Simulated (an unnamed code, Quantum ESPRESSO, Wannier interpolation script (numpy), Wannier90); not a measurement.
## honeycomb InAs sheet capped with I on both sides: spin Hall conductivity from Wannier functions

How well does honeycomb InAs sheet capped with I on both sides turn a charge current into a spin current?

Program: the unnamed code. Level of theory: PBE, plane waves, spinors with spin–orbit coupling; Wannier interpolation. Results are calculated unless marked as measured.

### 1. The starting structure

The cell holds 4 atoms: 1 In, 1 As and 2 I. Its edges and angles: a = 4.620 Å, b = 4.620 Å, c = 18.990 Å, α = 90.0°, β = 90.0°, γ = 120.0°. own sheet built from covalent radii, 13 A of vacuum; start for a relaxation. Vacuum lies along c.

 

### 2. Coarse relaxation

The built sheet is only a guess, so atoms and in-plane cell are relaxed first, cheaply: no spin–orbit coupling and a coarse mesh. The height of the cell is held.

Input file input.yaml:

```yaml
crystal:
  lattice:
    - [4.619559, 0.0, 0.0]
    - [-2.309779, 4.000655, 0.0]
    - [0.0, 0.0, 18.99]
  atoms:
    - { symbol: In, position: [0.33333333, 0.66666667, 0.51276988] }
    - { symbol: As, position: [0.66666667, 0.33333333, 0.4811743] }
    - { symbol: I, position: [0.33333333, 0.66666667, 0.6607425] }
    - { symbol: I, position: [0.66666667, 0.33333333, 0.34531332] }
kpoints:
  mp_grid: { grid: [4, 4, 1] }
scf:
  occupations: { method: fermi_dirac, width: 0.05 }
  max_iter: 100
  lower_state_search: "off"
hamiltonian:
  xc: pbe
  pseudopotentials: { kind: paw, paw: { folder: soft_1 } }
relax:
  adjacent_minimum: "off"
  f_tol: 0.05
  max_steps: 40
  cell: { fix: [c, alpha, beta] }
```

Run with:

```console
$ dft run input.yaml --threads 4 --pin off --max-ram 10240MiB --backend cpu --events-out ev --progress --plain --runs-dir out
```

Numbers of over 12 decimals in the logs are rounded to 6 here.

What it wrote:

```text
Engine: dft, x86_64-unknown-linux-gnu
Pseudopotentials: kind: paw
Pseudopotential: In, paw, valence charge 13, recommended cutoff 420 eV (normal), soft_1/In.paw
Pseudopotential: As, paw, valence charge 15, recommended cutoff 420 eV (normal), soft_1/As.paw
Pseudopotential: I, paw, valence charge 17, recommended cutoff 420 eV (normal), soft_1/I.paw
Functional definition: PBE
[...]
cell:  # Å, volume = 347.5047 Å³
    - [4.596768, -2.872509364198515e-7, 0]
    - [-2.298384, 3.980918, 0]
    - [0, 0, 18.99]
  atoms:
    - { symbol: In, position: [0.333333, 0.666667, 0.517466] }
    - { symbol: As, position: [0.666667, 0.333333, 0.478655] }
    - { symbol: I, position: [0.333333, 0.666667, 0.661009] }
    - { symbol: I, position: [0.666667, 0.333333, 0.342870] }
[key lines of the parts left out:]
SCF converged after 7 iterations
Free energy (F): -25480.905965 eV
Fermi energy:    -0.893354 eV
P = ⅓ Tr σ = -0.0584 GPa (-0.584 kbar)
```

The job ended after 6.5 s (4 threads of AMD EPYC 9R14 (Zen 4), shared host; peak memory 0.73 GiB).

Step by step:

| step | energy less that of the first step (eV) | largest force component (eV/Å) | pressure (GPa) | volume (Å³) |
| --- | --- | --- | --- | --- |
| 1 | 0.0000 | 0.7140 | -0.12 | 350.96 |
| 2 | 0.0027 | 0.2998 | -0.43 | 346.77 |
| 3 | -0.0345 | 0.2297 | 0.06 | 349.18 |
| 4 | -0.0391 | 0.0438 | -0.06 | 347.50 |
| 5* | -0.0390 | 0.0438 | -0.06 | 347.50 |

Relaxation steps marked * repeat the geometry before them on a plane-wave basis chosen anew for their cell, so energy and pressure can jump there. Relaxation step 2 was tried and not accepted.

The run keeps the 6 symmetry operations that it works with, so distortions that break them were not tested.

| cell as run | before | after | change |
| --- | --- | --- | --- |
| a (Å) | 4.620 | 4.597 | -0.5 % |
| b (Å) | 4.620 | 4.597 | -0.5 % |

The atoms that moved most (Å, along periodic axes as changes of fractional coordinates times the final cell, across vacuum about the mean position):

| atom | dx | dy | dz | length |
| --- | --- | --- | --- | --- |
| In1 | 0.000 | 0.000 | 0.089 | 0.089 |
| As2 | 0.000 | 0.000 | -0.048 | 0.048 |
| I4 | 0.000 | 0.000 | -0.046 | 0.046 |
| I3 | 0.000 | 0.000 | 0.005 | 0.005 |

### 3. Relaxation

A finer mesh and a tighter force limit carry the relaxation on; a new start also renews the basis for the changed cell.

input.yaml, the sections that differ from step 2:

```yaml
crystal:
  lattice:
    - [4.596767834, -2.873e-07, 0.0]
    - [-2.2983836682, 3.9809178631, 0.0]
    - [0.0, 0.0, 18.99]
  atoms:
    - { symbol: In, position: [0.3333333333, 0.6666666667, 0.5174657677] }
    - { symbol: As, position: [0.6666666667, 0.3333333333, 0.4786550486] }
    - { symbol: I, position: [0.3333333333, 0.6666666667, 0.6610094338] }
    - { symbol: I, position: [0.6666666667, 0.3333333333, 0.3428697499] }
kpoints:
  mp_grid: { grid: [6, 6, 1] }
relax:
  adjacent_minimum: "off"
  f_tol: 0.01
  max_steps: 60
  cell: { fix: [c, alpha, beta] }
# scf, hamiltonian: as in step 2
```

What it wrote:

```text
[...]
Crystal: 4 atoms, lattice volume = 347.505 Å³
Basis set: ecut = 420 eV, 6837 PW (Γ), exchange–correlation on 64×64×256 points (8 copies of the dense FFT grid, shifted against one another)
Bands: 38, of which v1, the nominal top of the filled ones, is band 31 counted from 1 (30 counted from 0)
Symmetry: 6 space group operations
[...]
k-points: 7 of 36 (time reversal used)
[...]
--- Relaxed structure (5 steps of the walk, 5 accepted, 1 SCFs on fresh bases) ---
[...]
cell:  # Å, volume = 341.8105 Å³
    - [4.558951, -2.849312182676609e-7, 0]
    - [-2.279475, 3.948167, 0]
    - [0, 0, 18.99]
  atoms:
    - { symbol: In, position: [0.333333, 0.666667, 0.518548] }
    - { symbol: As, position: [0.666667, 0.333333, 0.477879] }
    - { symbol: I, position: [0.333333, 0.666667, 0.661250] }
    - { symbol: I, position: [0.666667, 0.333333, 0.342323] }
[key lines of the parts left out:]
SCF converged after 6 iterations
Free energy (F): -25480.947501 eV
Fermi energy:    -0.752542 eV
P = ⅓ Tr σ = -0.0018 GPa (-0.018 kbar)
```

It took 9.7 s on 4 threads; peak memory 0.8 GiB.

Step by step:

| step | energy less that of the first step (eV) | largest force component (eV/Å) | pressure (GPa) | volume (Å³) |
| --- | --- | --- | --- | --- |
| 1 | 0.0000 | 0.1378 | -0.13 | 347.50 |
| 2 | -0.0018 | 0.0767 | -0.12 | 343.46 |
| 3 | -0.0038 | 0.0450 | 0.00 | 342.91 |
| 4 | -0.0041 | 0.0135 | -0.01 | 342.33 |
| 5 | -0.0041 | 0.0008 | 0.00 | 341.81 |
| 6* | -0.0039 | 0.0008 | 0.00 | 341.81 |

Relaxation steps marked * repeat the geometry before them on a plane-wave basis chosen anew for their cell, so energy and pressure can jump there.

The run keeps the 6 symmetry operations that it works with, so distortions that break them were not tested.

| cell as run | before | after | change |
| --- | --- | --- | --- |
| a (Å) | 4.597 | 4.559 | -0.8 % |
| b (Å) | 4.597 | 4.559 | -0.8 % |

The atoms that moved most (Å, along periodic axes as changes of fractional coordinates times the final cell, across vacuum about the mean position):

| atom | dx | dy | dz | length |
| --- | --- | --- | --- | --- |
| In1 | 0.000 | 0.000 | 0.021 | 0.021 |
| As2 | 0.000 | 0.000 | -0.015 | 0.015 |
| I4 | 0.000 | 0.000 | -0.010 | 0.010 |

The relaxed structure:

```xyz
4
Lattice="4.5590 0.0000 0.0000 -2.2795 3.9482 0.0000 0.0000 0.0000 18.9900" Properties=species:S:1:pos:R:3
In    0.0000    2.6321    9.8472
As    2.2795    1.3161    9.0749
I     0.0000    2.6321   12.5571
I     2.2795    1.3161    6.5007
```

### 4. SCF on spinors

A spin Hall current needs spin–orbit coupling here, so the states are spinors from the start. The run fixes the density and the energy scale for the windows of the Wannier step. A path through the zone is solved too, as a test for the model.

Input file input.yaml:

```yaml
crystal:
  lattice:
    - [4.5589509455, -2.849e-07, 0.0]
    - [-2.279475226, 3.9481674759, 0.0]
    - [0.0, 0.0, 18.99]
  atoms:
    - { symbol: In, position: [0.3333333333, 0.6666666667, 0.5185477016] }
    - { symbol: As, position: [0.6666666667, 0.3333333333, 0.4778794029] }
    - { symbol: I, position: [0.3333333333, 0.6666666667, 0.6612503711] }
    - { symbol: I, position: [0.6666666667, 0.3333333333, 0.3423225244] }
kpoints:
  mp_grid: { grid: [5, 5, 1] }
  band_path:
    path:
      - [0.0, 0.0, 0.0]
      - [0.5, 0.0, 0.0]
      - [0.3333333333, 0.3333333333, 0.0]
      - [0.0, 0.0, 0.0]
    npoints: 15
scf:
  occupations: { method: fermi_dirac, width: 0.05 }
  n_extra_bands: 12
  max_iter: 120
  lower_state_search: "off"
hamiltonian:
  xc: pbe
  pseudopotentials: { kind: paw_fr, paw: { folder: soft_1 } }
magnetization:
  noncollinear: true
  spin_orbit: true
output:
  write_bands: true
  eigenvalues: true
checkpoint:
  write: ck
```

What it wrote:

```text
[...]
non-collinear run that drives no moment, with spin-orbit: no starting moment large enough to seed its density (crystal.atoms[].spin), no starting occupations that ask for one, no magnetisation constraint and no magnetic field, so the semilocal B_xc is pinned to zero
Crystal: 4 atoms, lattice volume = 341.811 Å³
Basis set: ecut = 420 eV, 6741 PW (Γ)
Bands: 74, of which v1, the nominal top of the filled ones, is band 62 counted from 1 (61 counted from 0)
Symmetry: 6 space group operations + 6 with time reversal
[...]
k-points: 5 of 25 (time reversal used)
Projection manifold: j_resolved (fully-relativistic pseudo-atomic orbitals)
[...]
SCF iter   1: F=—  HF=-25489.414801 eV  |F-HF|=—  |Δ(HF+E_count)|=         —  Δρ=1.43e-2  dr2=1.27e0  dr2_m=0.00e0 (ungated)  ethr=2.05e-3  |M|=0.00e0 ∫|m|=0.00e0 μB  |m|>n=0.0e0 m-floor=0.0e0 τ_xc=0.0e0  β_m=1.00  ⟨swp⟩=2.0  Hψ=2470  notcnv=0
[...]
spin=Noncollinear: LDOS preconditioning applied to the charge; magnetization (m_x, m_y, m_z) channels mix plain (no charge-response kernel on spin).
SCF iter   2: F=—  HF=-25489.296718 eV  |F-HF|=—  |Δ(HF+E_count)|=   1.18e-1  Δρ=7.75e-3  dr2=9.62e-1  dr2_m=0.00e0 (ungated)  ethr=2.04e-3  |M|=0.00e0 ∫|m|=0.00e0 μB  |m|>n=0.0e0 m-floor=0.0e0 τ_xc=0.0e0  β_m=0.85  ⟨swp⟩=3.2  Hψ=1048  notcnv=0  defer=32
[...]
SCF iter   9: F=-25489.118752 eV  HF=-25489.118752 eV  |F-HF|=6.42e-9  |Δ(HF+E_count)|=   3.05e-7  Δρ=1.54e-6  dr2=1.30e-8  dr2_m=0.00e0 (ungated)  ethr=1.61e-10  |M|=0.00e0 ∫|m|=0.00e0 μB  |m|>n=0.0e0 m-floor=0.0e0 τ_xc=0.0e0  ⟨swp⟩=13.4  Hψ=1633  notcnv=0
SCF 1 converged in 9 iterations: F = -25489.118752 eV  dr2 = 1.30e-8
[...]
NSCF: frozen V_eff on 46 k-points
SCF converged after 9 iterations
Magnetization: |M| = 0.0000 μB,  M = (+0.0000, +0.0000, +0.0000) μB
Absolute magnetization: 0.0000 μB (∫|m|)
  site 0: m = (+0.0000, +0.0000, +0.0000) μB, |m| = 0.0000 μB  (R = 1.12 Å)
  site 1: m = (+0.0000, +0.0000, +0.0000) μB, |m| = 0.0000 μB  (R = 1.06 Å)
  site 2: m = (+0.0000, +0.0000, +0.0000) μB, |m| = 0.0000 μB  (R = 1.12 Å)
  site 3: m = (+0.0000, +0.0000, +0.0000) μB, |m| = 0.0000 μB  (R = 1.06 Å)
Free energy (F): -25489.118752 eV
[...]
Internal energy: -25489.115415 eV  (E = F + TS)
E sigma→0 (E₀):  -25489.117084 eV
Entropy (-TS):   -0.003337 eV (-0.834 meV/atom)
Fermi energy:    -0.603077 eV
[...]
--- Band table (eV; the first three rows and the last of 5) ---
  k-point 0: bands = [... 58 lower, -0.9609, -0.9609, -0.7610, -0.7610, -0.4934, -0.4934, 0.9095, 0.9095, ... 8 higher]
  k-point 1: bands = [... 58 lower, -1.2793, -1.2752, -0.8544, -0.8202, 0.4512, 0.5217, 1.1635, 1.2143, ... 8 higher]
  k-point 2: bands = [... 58 lower, -1.6028, -1.6014, -1.0701, -1.0607, 0.6135, 0.6337, 1.3970, 1.4110, ... 8 higher]
  k-point 4: bands = [... 58 lower, -1.9217, -1.8297, -1.5045, -1.4373, 1.0994, 1.1629, 2.0248, 2.1177, ... 8 higher]
```

It took 46 s on 4 threads; peak memory 2.2 GiB; 3 min of CPU time.

Read from the output:

| Property | Result |
| --- | --- |
| Fermi energy | -0.6031 eV |
| gap, the smaller of mesh and path | 0.153 eV |

The run, held to time reversal, converged; its Fermi energy lies at -0.60 eV on this program's zero.

### 5. Topological invariants

The run restarts from the converged density, follows the filled states over planes of the zone, and reads parities where the symmetry of the state allows it.

Changes to input.yaml since step 4:

```diff
@@ -12,9 +12,2 @@
   mp_grid: { grid: [5, 5, 1] }
-  band_path:
-    path:
-      - [0.0, 0.0, 0.0]
-      - [0.5, 0.0, 0.0]
-      - [0.3333333333, 0.3333333333, 0.0]
-      - [0.0, 0.0, 0.0]
-    npoints: 15
 scf:
@@ -30,6 +23,5 @@
   spin_orbit: true
+checkpoint:
+  read: ck
 output:
-  write_bands: true
-  eigenvalues: true
-checkpoint:
-  write: ck
+  topological_invariants: true
```

What it wrote:

```text
[...]
Crystal: 4 atoms, lattice volume = 341.811 Å³
Basis set: ecut = 420 eV, 6741 PW (Γ)
Bands: 74, of which v1, the nominal top of the filled ones, is band 62 counted from 1 (61 counted from 0)
Symmetry: 6 space group operations + 6 with time reversal
[...]
k-points: 5 of 25 (time reversal used)
[...]
--- Topological invariants of the lowest 62 bands, as many as the electrons (of this functional, at the state reached) ---
  two sampled axes: the sheet's index is ν = 1
  bands 62 and 63 are separated throughout the plane, as estimated from the states at the SCF's k-points
  smallest direct gap kept (no minimum is searched for): 0.2090 eV, known to 1.1e-3 eV, at k = (0.0125, 0.9625, 0.0000) in reciprocal vectors
  plane       ν
  k3 = 0      1
[key lines of the parts left out:]
Converged-ψ floor refinement (derivative, response, wavefunction or occupation consumer): ⟨swp⟩=7.6  Hψ=2629  notcnv=0
SCF converged after 3 iterations
Magnetization: |M| = 0.0000 μB,  M = (+0.0000, +0.0000, +0.0000) μB
Free energy (F): -25489.118752 eV
Fermi energy:    -0.603053 eV
```

It took 41 s on 4 threads; peak memory 2 GiB.

Planes of the zone:

| normal | place | result |
| --- | --- | --- |
| b3 | centre | ν = 1 |

The Z₂ index is 1: the filled bands are those of a quantum spin Hall system, with protected edge states across the direct gap.

### 6. Overlaps and projections

Hall sums need up to millions of k-points, far too many to solve directly. Wannier functions carry the Hamiltonian from a coarse mesh to any point. States in the frozen window are kept exactly on the mesh, and the wide outer window gives the s and p orbitals states to project on.

Trial orbitals: In 5s, In 5p, As 4s, As 4p, I 5s and I 5p (32 spinor functions). The windows are counted from -0.57 eV, midway between the highest filled and the lowest empty state of the run before: outer to 10.9 eV above it, frozen to 3.1 eV.

Changes to input.yaml since step 5:

```diff
@@ -26,2 +26,12 @@
 output:
-  topological_invariants: true
+  wannier:
+    kmesh: [4, 4, 1]
+    projections:
+      - { species: In, l: s, shell: 5 }
+      - { species: In, l: p, shell: 5 }
+      - { species: As, l: s, shell: 4 }
+      - { species: As, l: p, shell: 4 }
+      - { species: I, l: s, shell: 5 }
+      - { species: I, l: p, shell: 5 }
+    seedname: w
+    disentanglement: { window: [-13.77, 10.32], frozen_window: [-13.77, 2.51] }
```

What it wrote:

```text
[...]
Crystal: 4 atoms, lattice volume = 341.811 Å³
Basis set: ecut = 420 eV, 6741 PW (Γ)
Bands: 74, of which v1, the nominal top of the filled ones, is band 62 counted from 1 (61 counted from 0)
Symmetry: 6 space group operations + 6 with time reversal
[...]
k-points: 5 of 25 (time reversal used)
Projection manifold: j_resolved (fully-relativistic pseudo-atomic orbitals)
[...]
SCF iter   3: F=-25489.118752 eV  HF=-25489.118752 eV  |F-HF|=2.92e-9  |Δ(HF+E_count)|=   2.02e-8  Δρ=1.28e-6  dr2=4.73e-9  dr2_m=0.00e0 (ungated)  ethr=3.87e-11  |M|=0.00e0 ∫|m|=0.00e0 μB  |m|>n=0.0e0 m-floor=0.0e0 τ_xc=0.0e0  ⟨swp⟩=1.0  Hψ=1072  notcnv=0
SCF 1 converged in 3 iterations: F = -25489.118752 eV  dr2 = 4.73e-9
[...]
WARN: eigensolver did not converge (k=0): 4 band(s) unlocked after 20 sweeps at ethr=1.84e-12 eV (storage-precision floor; scheduled 1.00e-12 eV) (lowest unlocked band 70, counted from 0; max residual 4.18e-4 eV among the unlocked bands, 4.18e-4 eV over every band; other slots of this pass that fall short are told together in one closing line; warning suppressed until the next SCF loop or pass starts)
WARN: eigensolver did not converge in 6 slots of this pass, the one above among them; of largest residual over every band (k=2): 6 band(s) unlocked (lowest unlocked band 68, counted from 0; max residual 9.63e-2 eV among the unlocked bands, 9.63e-2 eV over every band); of lowest unlocked band (k=2): band 68
the Wannier pass solved 6 of the 16 points of its mesh, and has the states at the others by symmetry: states obtained by the crystal's operations at points that were solved too leave a residual of 3.50e-13 eV (read by the count's bands and the next), within 6.67e-6 eV
[...]
SCF converged after 3 iterations
Magnetization: |M| = 0.0000 μB,  M = (+0.0000, +0.0000, +0.0000) μB
Absolute magnetization: 0.0000 μB (∫|m|)
  site 0: m = (+0.0000, +0.0000, +0.0000) μB, |m| = 0.0000 μB  (R = 1.12 Å)
  site 1: m = (+0.0000, +0.0000, +0.0000) μB, |m| = 0.0000 μB  (R = 1.06 Å)
  site 2: m = (+0.0000, +0.0000, +0.0000) μB, |m| = 0.0000 μB  (R = 1.12 Å)
  site 3: m = (+0.0000, +0.0000, +0.0000) μB, |m| = 0.0000 μB  (R = 1.06 Å)
Free energy (F): -25489.118752 eV
[...]
Internal energy: -25489.115415 eV  (E = F + TS)
E sigma→0 (E₀):  -25489.117084 eV
Entropy (-TS):   -0.003337 eV (-0.834 meV/atom)
Fermi energy:    -0.603053 eV
[...]
--- Band table (eV; the first three rows and the last of 5) ---
  k-point 0: bands = [... 58 lower, -0.9609, -0.9609, -0.7610, -0.7610, -0.4934, -0.4934, 0.9095, 0.9095, ... 8 higher]
  k-point 1: bands = [... 58 lower, -1.2793, -1.2752, -0.8544, -0.8201, 0.4512, 0.5217, 1.1635, 1.2143, ... 8 higher]
  k-point 2: bands = [... 58 lower, -1.6028, -1.6014, -1.0701, -1.0607, 0.6135, 0.6337, 1.3970, 1.4111, ... 8 higher]
  k-point 4: bands = [... 58 lower, -1.9217, -1.8297, -1.5044, -1.4373, 1.0994, 1.1629, 2.0248, 2.1177, ... 8 higher]
```

The job ended after 62 s (4 threads; peak memory 2.3 GiB).

The run warns that some states missed the solver's threshold; the test on the path below shows whether that reached the model.

The run wrote the overlaps, projections and energies for the next step.

(Part 1 of 2 ends here.)

[Logs and program files are shortened in this print: banners, set-up blocks, solver, clock and traceback lines can be left out without a mark of their own.]

[Logs are printed without paths, hosts, clocks, repeated set-up lines and the standing remarks that a program may print on its own settings, such as how far it seeks lower states.]

[Hosts, paths, dates, database ids (printed as entryN), source tags and the programs' standing remarks are cut or masked in the printed files.]

[Where a cell is said to come from a database of computed structures, the database is the Materials Project.]

[Lattice constants of own cells that a recipe calls measured were typed without a cited source.]

[This study's Quantum ESPRESSO runs used version 7.5.]
